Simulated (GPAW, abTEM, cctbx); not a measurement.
## CaO: the scripts behind a bonding study

Short scripts, each with its output. The structure was built from the rock-salt structure type, with a starting volume within about 10 % of a database entry's, and then relaxed; it need not be the stable form.

## Step 1: Build the all-electron density and subtract free atoms

```text
cell
1.0
     0.000000000    2.418809165    2.418809165
     2.418809165    0.000000000    2.418809165
     2.418809165    2.418809165    0.000000000
Ca O
1 1
Direct
0.000000000 0.000000000 0.000000000
0.500000000 0.500000000 0.500000000
```

```python
import numpy as np
from ase.io import read
from ase.units import Bohr
from gpaw import GPAW, PW, FermiDirac
from gpaw.calculator import GPAW as OldGPAW
from gpaw.mpi import serial_comm, world
from scipy.special import erfc
from scipy.spatial import cKDTree

atoms = read("cell.vasp")
atoms.calc = GPAW(mode=PW(550), xc="PBE", kpts={"size": (7, 7, 7), "gamma": True},
                 occupations=FermiDirac(0.05), maxiter=120, symmetry={"tolerance": 1e-5}, txt="scf.txt")
atoms.get_potential_energy()
rho = atoms.calc.get_all_electron_density(gridrefinement=2)
moments = atoms.get_magnetic_moments() if atoms.calc.get_number_of_spins() == 2 else np.zeros(len(atoms))
total = atoms.get_magnetic_moment() if moments.any() else 0.0
if world.rank == 0:
    free = OldGPAW(mode=PW(550), xc="PBE", txt=None, communicator=serial_comm)
    neutral = atoms.copy()
    neutral.set_initial_magnetic_moments(None)
    free.initialize(neutral)
    free.set_positions(neutral)
    drho = rho - free.get_all_electron_density(gridrefinement=2)
    # GPAW starts from confined atoms: exchange their smooth part for that of the datasets' free atoms
    h = np.stack(np.meshgrid(*[np.fft.fftfreq(n, 1 / n) for n in drho.shape], indexing="ij"), -1)
    gabs = np.linalg.norm(h @ atoms.cell.reciprocal(), axis=-1)
    tails = np.fft.fftn(free.get_pseudo_density(gridrefinement=2))
    g, form, v0 = np.linspace(0, gabs.max(), 1500), {}, 0
    for e in set(atoms.symbols):
        idx = atoms.symbols.search(e)
        d = free.setups[idx[0]].data
        r, w = d.rgd.r_g * Bohr, d.rgd.r_g**2 * d.rgd.dr_g
        j0 = np.sinc(2 * g[:, None] * r)
        smooth = sum(f * p**2 for f, p in zip(d.f_j, d.phit_jg)) + np.sqrt(4 * np.pi) * d.nct_g
        full = sum(f * p**2 for f, p in zip(d.f_j, d.phi_jg)) + np.sqrt(4 * np.pi) * d.nc_g
        phase = sum(np.exp(-2j * np.pi * h @ s) for s in atoms.get_scaled_positions()[idx])
        tails -= np.interp(gabs, g, j0 @ (smooth * w)) * phase * drho.size / atoms.get_volume()
        form[e] = j0 @ (full * w)
        v0 += 2 * np.pi / 3 * 14.3996 * (full * w * r**2).sum() * len(idx)  # V A^3
    tails *= 0.5 * erfc((gabs - 1.8) / 0.25)  # the tails differ at long wavelengths alone
    drho += np.fft.ifftn(tails).real  # crystal minus superposed spherical free atoms
    np.save("drho.npy", drho)
    dv = atoms.get_volume() / drho.size
    print("grid", drho.shape, " electrons %.3f" % (rho.sum() * dv), " moved by bonding %.3f e" % (abs(drho).sum() * dv / 2))
    pts = np.indices(drho.shape).reshape(3, -1).T / drho.shape @ atoms.cell
    shifts = (np.indices((3, 3, 3)).reshape(3, -1).T - 1) @ atoms.cell
    images = (atoms.positions[None] + shifts[:, None]).reshape(-1, 3)
    dist, idx = cKDTree(images).query(pts, k=4)
    out = drho.ravel()[dist[:, 0] > 0.5]
    print("deformation density beyond 0.5 A of the nuclei: max %.3f, min %.3f e/A^3" % (out.max(), out.min()))
    tie = dist < dist[:, :1] + 1e-4
    q = -np.bincount((idx % len(atoms))[tie], (drho.ravel()[:, None] / tie.sum(1, keepdims=True) * tie)[tie], len(atoms)) * dv
    print("atom        x       y       z   Voronoi charge  moment")
    for a, s, c, m in zip(atoms, atoms.get_scaled_positions(), q, moments):
        print("%-2s%-3d %7.4f %7.4f %7.4f %10.3f %10.2f" % (a.symbol, a.index + 1, *s, c, m))
    np.savez("free.npz", g=g, **form)
    print("mean inner potential of superposed free atoms %.3f V" % (v0 / atoms.get_volume()))
    print("total magnetic moment %.3f muB" % total)
```

```console
$ OMP_NUM_THREADS=1 mpirun -n 4 gpaw python run.py > gpaw.log
```

```text
grid (40, 40, 40)  electrons 28.000  moved by bonding 0.554 e
deformation density beyond 0.5 A of the nuclei: max 0.150, min -0.055 e/A^3
atom        x       y       z   Voronoi charge  moment
Ca1    0.0000  0.0000  0.0000      0.319       0.00
O 2    0.5000  0.5000  0.5000     -0.319       0.00
mean inner potential of superposed free atoms 19.268 V
total magnetic moment 0.000 muB
```

Time: 5.1 s on 4 cores of Arm Neoverse V1 (shared host), peak memory 0.59 GiB.

## Step 2: Fourier-transform the difference

```python
from cctbx import adptbx, crystal, miller, xray
from cctbx.eltbx import tiny_pse
import numpy as np

cs = crystal.symmetry(unit_cell=(4.8376, 4.8376, 4.8376, 90, 90, 90), space_group_symbol='Hall: -F 4 2 3')  # Fm-3m
atoms = [  # label, site, U (iso, or U11 U22 U33 U12 U13 U23 in A^2), occupancy
    ("Ca1", (0, 0, 0), 0.0000, 1),
    ("O1", (0.5, 0, 0), 0.0000, 1),
]
xs = xray.structure(crystal_symmetry=cs)
for label, site, u, occ in atoms:
    u = adptbx.u_cif_as_u_star(cs.unit_cell(), u) if isinstance(u, tuple) else u
    xs.add_scatterer(xray.scatterer(label, site=site, u=u, occupancy=occ))
xs.scattering_type_registry(table="wk1995")
drho = np.load("drho.npy")
T = np.array([[-1, 1, 1], [1, -1, 1], [1, 1, -1]])  # conventional axes in terms of the primitive ones
dF = np.fft.ifftn(drho) * 113.21261  # electrons a conventional cell, indexed by primitive hkl
ms = miller.build_set(cs, anomalous_flag=False, d_min=0.9).sort("resolution")
iam = ms.structure_factors_from_scatterers(xs, algorithm="direct").f_calc()
p1 = xs.expand_to_p1()
z = np.array([tiny_pse.table(sc.scattering_type).atomic_number() for sc in p1.scatterers()])
x = np.array(p1.sites_frac())
free = np.load("free.npz")
print("static structure factors of the conventional cell: F in electrons, V (Mott-Bethe) in volts")
print("   h  k  l      d  |F| table  |F| free   |F| DFT   change   |V| free  |V| DFT  change %")
for h, d, table in list(zip(ms.indices(), ms.d_spacings().data(), iam.data()))[:16]:
    df = dF[tuple(np.rint(np.linalg.solve(T, h)).astype(int))]
    phase = np.exp(2j * np.pi * x @ h)
    f = sum(np.interp(1 / d, free["g"], free[sc.scattering_type]) * p for sc, p in zip(p1.scatterers(), phase))
    fz = (z * phase).sum()
    c = 14.3996 * d * d / (np.pi * cs.unit_cell().volume())
    v0, v1 = abs(fz - f) * c, abs(fz - f - df) * c
    print("%4d%3d%3d %7.4f %9.3f %9.3f %9.3f %8.3f %9.3f %8.3f %8s" % (h + (d, abs(table), abs(f), abs(f + df), abs(f + df) - abs(f), v0, v1, "%.1f" % (100 * (v1 / v0 - 1)) if v0 > 0.02 else "-")))
```

```console
$ python run.py
```

```text
static structure factors of the conventional cell: F in electrons, V (Mott-Bethe) in volts
   h  k  l      d  |F| table  |F| free   |F| DFT   change   |V| free  |V| DFT  change %
   1  1  1  2.7930    35.625    35.801    34.655   -1.146     3.853    4.215      9.4
   0  2  0  2.4188    78.516    78.373    80.067    1.694     7.965    7.564     -5.0
   0  2  2  1.7103    64.335    64.308    64.508    0.200     5.648    5.625     -0.4
   1  3  1  1.4586    28.692    28.752    28.853    0.101     1.658    1.649     -0.5
   2  2  2  1.3965    55.320    55.384    55.187   -0.197     4.470    4.486      0.3
   0  4  0  1.2094    49.280    49.385    49.272   -0.113     3.708    3.715      0.2
   1  3  3  1.1098    25.001    25.010    25.012    0.003     1.146    1.146     -0.0
   0  4  2  1.0817    45.083    45.184    45.028   -0.156     3.165    3.173      0.2
   2  4  2  0.9875    42.060    42.131    41.985   -0.146     2.758    2.764      0.2
   3  3  3  0.9310    22.965    22.909    22.863   -0.046     0.880    0.882      0.2
   1  5  1  0.9310    22.965    22.909    22.890   -0.020     0.880    0.881      0.1
```

Time: 0.39 s on 1 core of Arm Neoverse V1 (shared host), peak memory 0.07 GiB.

## Step 3: Propagate a plane wave with and without the bonding term

```python
import abtem
import numpy as np
from ase.build import make_supercell
from ase.io import read

abtem.config.set({"dask.lazy": False, "fft": "fftw", "diagnostics.progress_bar": False})
M = [[-1, -1, 1], [2, -2, 0], [0, 0, 2]]  # rows: x, y and beam direction in the primitive cell's axes
unit = make_supercell(read("cell.vasp"), M)
unit.set_cell(list(unit.cell.lengths()) + [90, 90, 90], scale_atoms=True)
unit.positions[:, 2] += 0.4276  # keeps atomic planes off the slice boundaries
unit.wrap()
slab = unit * (1, 1, 91)
print(slab.get_chemical_formula(), "| box %.2f x %.2f x %.2f A" % tuple(slab.cell.lengths()))

# change of the potential by bonding, from the DFT deformation density (Poisson's equation term by term)
drho = np.load("drho.npy")
prim = read("cell.vasp")
h = np.stack(np.meshgrid(*[np.fft.fftfreq(n, 1 / n) for n in drho.shape], indexing="ij"), -1).reshape(-1, 3).astype(int)
g2 = ((h @ prim.cell.reciprocal()) ** 2).sum(1)
keep = (g2 > 0) & (g2 < 2.5**2)
shape = (139, 196, 40)
vg = np.zeros(shape, complex)
hm = h[keep] @ np.array(M).T
move = np.exp(-2j * np.pi * hm[:, 2] * (0.4276 / unit.cell[2, 2] - 0.5 / shape[2]))  # the same shift, sampled at mid-points
vg[tuple(hm.T % np.array(shape)[:, None])] = -14.3996 / np.pi * (np.fft.fftn(drho).ravel() / drho.size)[keep] / g2[keep] * move
dV = np.fft.ifftn(vg).real * vg.size
dV = dV.reshape(139, 196, 8, 5).mean(3) * unit.cell[2, 2] / 8  # V A, projected in each slice
dV = np.tile(dV.transpose(2, 0, 1), (91, 1, 1))


def build(atoms):
    p = abtem.Potential(atoms, gpts=(139, 196), slice_thickness=[slab.cell[2, 2] / 728] * 728,
                        parametrization="lobato", projection="infinite", exit_planes=56).build()
    p.array[:] += BONDING * dV
    return p


def potentials():
    yield build(slab)  # atoms at rest


for label, BONDING in (("IAM", 0.0), ("DFT", 1.0)):
    print("=====", label)
    potential = build(slab)
    print("grid", potential.gpts, "slices", potential.num_slices)
    thickness = potential.exit_thicknesses
    wave = abtem.PlaneWave(energy=300000)
    dp = np.mean([wave.multislice(p).diffraction_patterns(max_angle="valid").array for p in potentials()], axis=0)
    hkl = [(0, 0, 0), (1, -1, 1), (0, 0, 2), (2, -2, 0), (1, -1, 3), (2, -2, 2), (3, -3, 1)]
    nx, ny = dp.shape[-2:]
    print("intensity of each beam, fraction of the incident wave")
    print("  t (A)" + "".join("%9s" % " ".join(map(str, h)) for h in hkl) + "  diffuse    total")
    grid = np.zeros((nx, ny), bool)
    grid[nx // 2 % 1::1, ny // 2 % 1::1] = True
    for t, a in list(zip(thickness, dp))[1:]:
        idx = [np.rint(np.array(M) @ np.linalg.solve([[-1, 1, 1], [1, -1, 1], [1, 1, -1]], h)).astype(int) for h in hkl]
        print("%7.1f" % t + "".join("%9.5f" % a[nx // 2 + i[0] * 1, ny // 2 + i[1] * 1] for i in idx) + "%9.4f%9.4f" % (a[~grid].sum(), a.sum()))
```

```console
$ python run.py
```

```text
Ca728O728 | box 4.84 x 6.84 x 622.57 A
===== IAM
grid (139, 196) slices 728
intensity of each beam, fraction of the incident wave
  t (A)    0 0 0   1 -1 1    0 0 2   2 -2 0   1 -1 3   2 -2 2   3 -3 1  diffuse    total
   47.9  0.65713  0.01192  0.04218  0.02159  0.00788  0.01271  0.00426   0.0000   0.9986
   95.8  0.47990  0.04826  0.03653  0.01344  0.02636  0.00454  0.00700   0.0000   0.9954
  143.7  0.52288  0.06093  0.05651  0.01934  0.00587  0.00448  0.00085   0.0000   0.9941
  191.6  0.19801  0.03552  0.15918  0.04478  0.00522  0.02308  0.00096   0.0000   0.9933
  239.4  0.04276  0.11726  0.11925  0.01747  0.00429  0.01886  0.00287   0.0000   0.9920
  287.3  0.04952  0.13432  0.10220  0.01314  0.00849  0.01399  0.00194   0.0000   0.9910
  335.2  0.02682  0.04642  0.18797  0.06318  0.00443  0.02782  0.00180   0.0000   0.9892
  383.1  0.27608  0.05577  0.12169  0.05066  0.00346  0.01189  0.00106   0.0000   0.9884
  431.0  0.38347  0.08103  0.05090  0.01830  0.01189  0.00377  0.00282   0.0000   0.9885
  478.9  0.45342  0.03194  0.06915  0.02344  0.00690  0.01557  0.00459   0.0000   0.9878
  526.8  0.82656  0.00361  0.01924  0.00230  0.00325  0.00465  0.00060   0.0000   0.9874
  574.7  0.80151  0.00931  0.00617  0.00262  0.00936  0.00340  0.00235   0.0000   0.9876
  622.6  0.57210  0.01652  0.02626  0.00572  0.02645  0.00503  0.00733   0.0000   0.9866
===== DFT
grid (139, 196) slices 728
intensity of each beam, fraction of the incident wave
  t (A)    0 0 0   1 -1 1    0 0 2   2 -2 0   1 -1 3   2 -2 2   3 -3 1  diffuse    total
   47.9  0.66157  0.01290  0.03820  0.02085  0.00859  0.01216  0.00464   0.0000   0.9986
   95.8  0.51200  0.04464  0.03007  0.01080  0.02824  0.00317  0.00717   0.0000   0.9954
  143.7  0.59069  0.04964  0.04732  0.01918  0.00633  0.00387  0.00060   0.0000   0.9942
  191.6  0.26899  0.03188  0.14126  0.03744  0.00880  0.01887  0.00161   0.0000   0.9934
  239.4  0.08584  0.12249  0.10263  0.00867  0.00614  0.01437  0.00388   0.0000   0.9921
  287.3  0.08187  0.12771  0.10898  0.00903  0.00581  0.01425  0.00147   0.0000   0.9911
  335.2  0.00074  0.05014  0.20811  0.05967  0.00138  0.02735  0.00062   0.0000   0.9896
  383.1  0.10269  0.08880  0.13718  0.05003  0.00615  0.00979  0.00271   0.0000   0.9891
  431.0  0.14870  0.10752  0.09092  0.02855  0.01317  0.00596  0.00273   0.0000   0.9890
  478.9  0.27374  0.04043  0.12266  0.03507  0.00300  0.02300  0.00263   0.0000   0.9883
  526.8  0.62981  0.03254  0.04824  0.00621  0.00016  0.00869  0.00015   0.0000   0.9882
  574.7  0.62253  0.04722  0.01370  0.00051  0.01037  0.00286  0.00330   0.0000   0.9883
  622.6  0.60521  0.00941  0.02677  0.00664  0.02658  0.00384  0.00690   0.0000   0.9873
```

Time: 21 s.

## Step 4: Rock the beam across one reflection

```python
import abtem
import numpy as np
from ase.build import make_supercell
from ase.io import read

abtem.config.set({"dask.lazy": False, "fft": "fftw", "diagnostics.progress_bar": False})
M = [[-1, -1, 1], [2, -2, 0], [0, 0, 2]]  # rows: x, y and beam direction in the primitive cell's axes
unit = make_supercell(read("cell.vasp"), M)
unit.set_cell(list(unit.cell.lengths()) + [90, 90, 90], scale_atoms=True)
unit.positions[:, 2] += 0.8552  # keeps atomic planes off the slice boundaries
unit.wrap()
slab = unit * (1, 1, 104)
print(slab.get_chemical_formula(), "| box %.2f x %.2f x %.2f A" % tuple(slab.cell.lengths()))

# change of the potential by bonding, from the DFT deformation density (Poisson's equation term by term)
drho = np.load("drho.npy")
prim = read("cell.vasp")
h = np.stack(np.meshgrid(*[np.fft.fftfreq(n, 1 / n) for n in drho.shape], indexing="ij"), -1).reshape(-1, 3).astype(int)
g2 = ((h @ prim.cell.reciprocal()) ** 2).sum(1)
keep = (g2 > 0) & (g2 < 2.5**2)
shape = (108, 153, 40)
vg = np.zeros(shape, complex)
hm = h[keep] @ np.array(M).T
move = np.exp(-2j * np.pi * hm[:, 2] * (0.8552 / unit.cell[2, 2] - 0.5 / shape[2]))  # the same shift, sampled at mid-points
vg[tuple(hm.T % np.array(shape)[:, None])] = -14.3996 / np.pi * (np.fft.fftn(drho).ravel() / drho.size)[keep] / g2[keep] * move
dV = np.fft.ifftn(vg).real * vg.size
dV = dV.reshape(108, 153, 4, 10).mean(3) * unit.cell[2, 2] / 4  # V A, projected in each slice
dV = np.tile(dV.transpose(2, 0, 1), (104, 1, 1))


def build(atoms):
    p = abtem.Potential(atoms, gpts=(108, 153), slice_thickness=[slab.cell[2, 2] / 416] * 416,
                        parametrization="lobato", projection="infinite", exit_planes=104).build()
    p.array[:] += BONDING * dV
    return p


def potentials():
    yield build(slab)  # atoms at rest


for label, BONDING in (("IAM", 0.0), ("DFT", 1.0)):
    print("=====", label)
    potential = build(slab)
    print("grid", potential.gpts, "slices", potential.num_slices)
    thickness = potential.exit_thicknesses
    h = np.array(M) @ np.linalg.solve(np.array([[-1, 1, 1], [1, -1, 1], [1, 1, -1]]), [1, -1, 1])
    ix, iy = round(h[0]) * 1, round(h[1]) * 1
    gxy = h[:2] / unit.cell.lengths()[:2]
    along = gxy / np.hypot(*gxy)
    across = np.array([-along[1], along[0]])
    bragg = 500 * abtem.PlaneWave(energy=300000).wavelength * np.hypot(*gxy)
    print("Bragg angle %.3f mrad; beam tilted 46 mrad off the zone axis across the row" % bragg)
    print("dark-field intensity of 1 -1 1 against tilt along the row, in Bragg angles")
    print("  t (A)" + "".join("%8.2f" % s for s in [0.2, 0.4, 0.6, 0.8, 1.0, 1.2, 1.4, 1.6, 1.8, 2.0, 2.2, 2.4, 2.6]))
    rows = []
    row = [(n * ix, n * iy) for n in range(-8, 9)]
    for s in [0.2, 0.4, 0.6, 0.8, 1.0, 1.2, 1.4, 1.6, 1.8, 2.0, 2.2, 2.4, 2.6]:
        tilt = -s * bragg * along + 46 * across
        dp = abtem.PlaneWave(energy=300000, tilt=tuple(tilt)).multislice(potential).diffraction_patterns(max_angle="valid").array
        rows.append(dp[:, dp.shape[1] // 2 + ix, dp.shape[2] // 2 + iy])
        if s == 1.0:
            cx, cy = dp.shape[1] // 2, dp.shape[2] // 2
            share = sum(dp[:, cx + i, cy + j] for i, j in row if abs(i) < cx and abs(j) < cy) / dp.sum(axis=(1, 2))
            total = dp.sum(axis=(1, 2))
    for t, a in list(zip(thickness, np.array(rows).T))[1:]:
        print("%7.1f" % t + "".join("%8.4f" % v for v in a))
    print("at the Bragg tilt, share in the row:", share[1:].round(3).tolist(), "total:", total[1:].round(3).tolist())
```

```console
$ python run.py
```

```text
Ca832O832 | box 4.84 x 6.84 x 711.51 A
===== IAM
grid (108, 153) slices 416
Bragg angle 3.524 mrad; beam tilted 46 mrad off the zone axis across the row
dark-field intensity of 1 -1 1 against tilt along the row, in Bragg angles
  t (A)    0.20    0.40    0.60    0.80    1.00    1.20    1.40    1.60    1.80    2.00    2.20    2.40    2.60
  177.9  0.1832  0.2049  0.2212  0.2304  0.2316  0.2263  0.2159  0.2005  0.1803  0.1566  0.1323  0.1086  0.0863
  355.8  0.3927  0.4752  0.5347  0.6008  0.6380  0.6507  0.6409  0.5647  0.4231  0.2556  0.1269  0.0486  0.0091
  533.6  0.1899  0.2613  0.3359  0.5743  0.7606  0.7139  0.6287  0.4780  0.3428  0.1102  0.0234  0.0524  0.0628
  711.5  0.0464  0.0327  0.0263  0.3922  0.5066  0.4461  0.2475  0.0916  0.0382  0.0285  0.0113  0.0346  0.0151
at the Bragg tilt, share in the row: [0.9010000228881836, 0.8560000061988831, 0.871999979019165, 0.8730000257492065] total: [0.9980000257492065, 0.996999979019165, 0.9950000047683716, 0.9929999709129333]
===== DFT
grid (108, 153) slices 416
Bragg angle 3.524 mrad; beam tilted 46 mrad off the zone axis across the row
dark-field intensity of 1 -1 1 against tilt along the row, in Bragg angles
  t (A)    0.20    0.40    0.60    0.80    1.00    1.20    1.40    1.60    1.80    2.00    2.20    2.40    2.60
  177.9  0.2134  0.2389  0.2583  0.2695  0.2713  0.2654  0.2531  0.2347  0.2106  0.1826  0.1536  0.1256  0.0996
  355.8  0.4136  0.5030  0.5715  0.6494  0.6944  0.7069  0.6941  0.6102  0.4525  0.2664  0.1252  0.0435  0.0061
  533.6  0.1512  0.2074  0.2892  0.5350  0.7284  0.6718  0.5760  0.4287  0.2988  0.0839  0.0145  0.0565  0.0688
  711.5  0.0760  0.0218  0.0093  0.2767  0.3525  0.3002  0.1341  0.0380  0.0200  0.0263  0.0182  0.0280  0.0085
at the Bragg tilt, share in the row: [0.9010000228881836, 0.8579999804496765, 0.8840000033378601, 0.8799999952316284] total: [0.9980000257492065, 0.996999979019165, 0.9950000047683716, 0.9940000176429749]
```

Time: 26 s.

[Outputs are excerpts: Python notices, other lines and further rows are left out; steps that failed or that the build refused (PBEsol, TPSS) are not shown.]

[Logs are printed without paths, hosts, clocks, repeated set-up lines and the standing remarks that a program may print on its own settings, such as how far it seeks lower states.]
